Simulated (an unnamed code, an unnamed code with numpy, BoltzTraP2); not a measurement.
# Strain and the band edges of NaTlI2 (invented, alpha-NaFeO2 type), part 2 of 2

Aim: how do the band edges of NaTlI2 (invented, alpha-NaFeO2 type) move and split under small strains? The cell was relaxed beforehand at this level; its volume lies 16.4 % under that of the starting entry.

unnamed code; DFT LDA, scalar-relativistic, plane waves, PAW.

So far. Step 5 (Strained cell: uniform, -0.5 %): The pressure is 0.33 GPa.

### 9. Strained cell: along z, -0.5 %

The same strain reversed: the difference of the two runs gives the linear term.

The cell differs from the one that the last finished run ended in (a 8.154 → 8.081 Å, b 8.154 → 8.081 Å, c 8.154 → 8.081 Å, α 32.5 → 32.8°, β 32.5 → 32.8°, γ 32.5 → 32.8°).

Contents of input.yaml:

```yaml
crystal:
  lattice:
    - [2.2816708068, 1.3173232545, 7.6397175083]
    - [-2.2816708068, 1.3173232545, 7.6397175083]
    - [0.0, -2.634646509, 7.6397175083]
  atoms:
    - { symbol: Na, position: [1.0, 0.0, 0.0] }
    - { symbol: Tl, position: [0.5, 0.5, 0.5] }
    - { symbol: I, position: [0.2582318523, 0.2582318523, 0.2582318523] }
    - { symbol: I, position: [0.7417681477, 0.7417681477, 0.7417681477] }
kpoints:
  mp_grid: { grid: [6, 6, 6] }
hamiltonian:
  xc: lda
scf:
  occupations: { method: gaussian, width: 0.01 }
  n_extra_bands: 7
output:
  forces: true
  stress: true
  eigenvalues: true
  eigenstates:
    kpoints:
      - [0.0, 0.5, 0.5]
      - [0.5, 0.0, 0.5]
      - [0.5, 0.5, 0.0]
      - [0.5, 0.5, 0.5]
      - [0.0, 0.0, 0.5]
      - [0.0, 0.5, 0.0]
      - [0.5, 0.0, 0.0]
      - [0.5, 0.5, 0.5]
  write_potential: true
  volumetric_format: npy
relax:
  adjacent_minimum: "off"
  f_tol: 0.002
  max_steps: 30
```

Command:

```bash
$ dft run input.yaml --threads 2 --pin off --max-ram 5120MiB --backend cpu --events-out ev --progress --plain --runs-dir out
```

Numbers of over 12 decimals in the logs are rounded to 6 here.

The program printed:

```text
[...]
Crystal: 4 atoms, lattice volume = 137.776 Å³
Basis set: ecut = 420 eV, 2731 PW (Γ), FFT grids on a1−a2, a2, −a2+a3
Bands: 35, of which v1, the nominal top of the filled ones, is band 28 counted from 1 (27 counted from 0)
Symmetry: 12 space group operations
[...]
k-points: 32 of 216
[...]
--- Relaxed structure (2 steps of the walk, 2 accepted, 0 SCFs on fresh bases) ---
  F+E_penalty+E_count = -27328.50242540 eV   max|allowed force component| = 2.370e-4 eV/Å
  atoms:
    - { symbol: Na, position: [1.0, -5.551115123125783e-17, 0.0] }
    - { symbol: Tl, position: [0.5, 0.5, 0.5] }
    - { symbol: I, position: [0.258315, 0.258315, 0.258315] }
    - { symbol: I, position: [0.741685, 0.741685, 0.741685] }
[key lines of the parts left out:]
SCF converged after 4 iterations
Free energy (F): -27328.502425 eV
Fermi energy:    6.530165 eV
P = ⅓ Tr σ = 0.1137 GPa (1.137 kbar)
```

The job ended after 5 s (2 threads of Intel Xeon 6975P-C (Granite Rapids), shared host; peak memory 0.53 GiB; 9.7 s of CPU time).

From the run's Fermi level; bands 1 to 28 are filled. Levels at the listed points:

```tsv
k1	k2	k3	band 26 (eV)	band 27 (eV)	band 28 (eV)	band 29 (eV)	band 30 (eV)	band 31 (eV)
0	0.5	0.5	-2.974	-2.515	-2.492	1.153	2.787	2.808
0.5	0	0.5	-2.974	-2.515	-2.492	1.153	2.787	2.808
0.5	0.5	0	-2.974	-2.515	-2.492	1.153	2.787	2.808
0.5	0.5	0.5	-2.286	-2.286	-1.153	1.202	3.138	3.138
0	0	0.5	-2.97	-2.872	-2	1.773	2.401	3.236
0	0.5	0	-2.97	-2.872	-2	1.773	2.401	3.236
0.5	0	0	-2.97	-2.872	-2	1.773	2.401	3.236
0.5	0.5	0.5	-2.286	-2.286	-1.153	1.202	3.138	3.138
```

### 10. Deformation potentials

Levels of different cells share no zero. Differences between bands need none; single edges are taken against a deep semicore band.

This step: DFT LDA, scalar-relativistic, plane waves, PAW (unnamed code with numpy post-processing).

This step gave:

| Quantity | Value |
| --- | --- |
| modulus for uniform scaling (Voigt) | 21.5 GPa |
| conduction volume potential | 1.359 eV, from the deepest semicore band |
| valence volume potential | -1.801 eV, from the deepest semicore band |
| longitudinal constants | 31.1, 31.1, 30.9 GPa, along x, y and z of the run's Cartesian frame, ions relaxed |
| effective acoustic potentials | 2.23, 2.1 eV, electrons and holes, as the scattering model takes them: the volume part, with a shear part where a uniaxial potential or b and d were obtained; below cubic symmetry the r.m.s. over the strain directions that were run, each counted once |
| bulk modulus | 21.2 GPa |
| volume deformation potential of the gap | 3.16 eV, dE_gap/dlnV |
| pressure coefficient of the gap | -168.2 meV/GPa |

Central differences at +-0.005; hydro per unit volume strain; mean over a degenerate set; potential at the nuclei: smooth potential under a Gaussian of 0.2 Å, mean over atoms; neither reference gives absolute potentials. Deformation, by row:

```tsv
strain	band	point	kx (Å⁻¹)	ky (Å⁻¹)	kz (Å⁻¹)	dE/d(strain), from the electrostatic potential at the nuclei (eV)	the same from the deepest semicore band (eV)	lowest branch less the mean (eV)	highest branch less the mean (eV)
hydro	conduction	F	0.688	0.397	-0.273	-	1.359	-	-
hydro	conduction	T	0	0	-0.409	-	-0.479	-	-
hydro	conduction	L	0	0.795	-0.136	-	0.773	-	-
hydro	valence	T	0	0	-0.409	-	-1.801	-	-
xx	conduction	F	0.688	0.397	-0.273	-	3.444	-	-
xx	conduction	F	0	-0.795	-0.273	-	1.125	-	-
xx	conduction	T	0	0	-0.409	-	-1.183	-	-
xx	conduction	L	0	0.795	-0.136	-	-1.978	-	-
xx	conduction	L	0.688	-0.397	-0.136	-	2.065	-	-
xx	valence	T	0	0	-0.409	-	-1.4	-	-
zz	conduction	F	0.688	0.397	-0.273	-	-1.279	-	-
zz	conduction	T	0	0	-0.409	-	0.92	-	-
zz	conduction	L	0	0.795	-0.136	-	0.872	-	-
zz	valence	T	0	0	-0.409	-	-2.613	-	-
```

One per cent more volume, by uniform scaling, moves the gap of 2.31 eV by +32 meV.

### 11. Summary of results

| Item | Value |
| --- | --- |
| modulus for uniform scaling (Voigt) | 21.5 GPa |
| conduction volume potential | 1.359 eV, from the deepest semicore band |
| valence volume potential | -1.801 eV, from the deepest semicore band |
| longitudinal constants | 31.1, 31.1, 30.9 GPa, along x, y and z of the run's Cartesian frame, ions relaxed |
| effective acoustic potentials | 2.23, 2.1 eV, electrons and holes, as the scattering model takes them: the volume part, with a shear part where a uniaxial potential or b and d were obtained; below cubic symmetry the r.m.s. over the strain directions that were run, each counted once |
| bulk modulus | 21.2 GPa |
| volume deformation potential of the gap | 3.16 eV, dE_gap/dlnV |
| pressure coefficient of the gap | -168.2 meV/GPa |

**Reading.** The gap changes by 3.16 eV per unit of uniform volume strain, and by -168 meV per GPa of hydrostatic pressure. Uniform shrinking of the cell narrows the gap. Pressure strains the axes unevenly, so the pressure coefficient follows from the strain along each axis and is not the volume potential over the bulk modulus. Differences between bands need no reference. Shifts of a single edge depend on the reference, and the one used here is not absolute. Spin–orbit coupling is left out, which can shift and split bands of the heavier elements. The structure was built on a prototype and is not known to exist; its stability against other structures was not tested. Below cubic symmetry pressure strains the axes unequally, so the pressure coefficient is built from the potentials along the axes and differs from −a/B.

[Launcher and loader lines and one remark on files are left out of these logs.]

[Logs are printed without paths, hosts, clocks, repeated set-up lines and the standing remarks that a program may print on its own settings, such as how far it seeks lower states.]

[Hosts, paths, dates, database ids (printed as entryN), source tags and the programs' standing remarks are cut or masked in the printed files.]
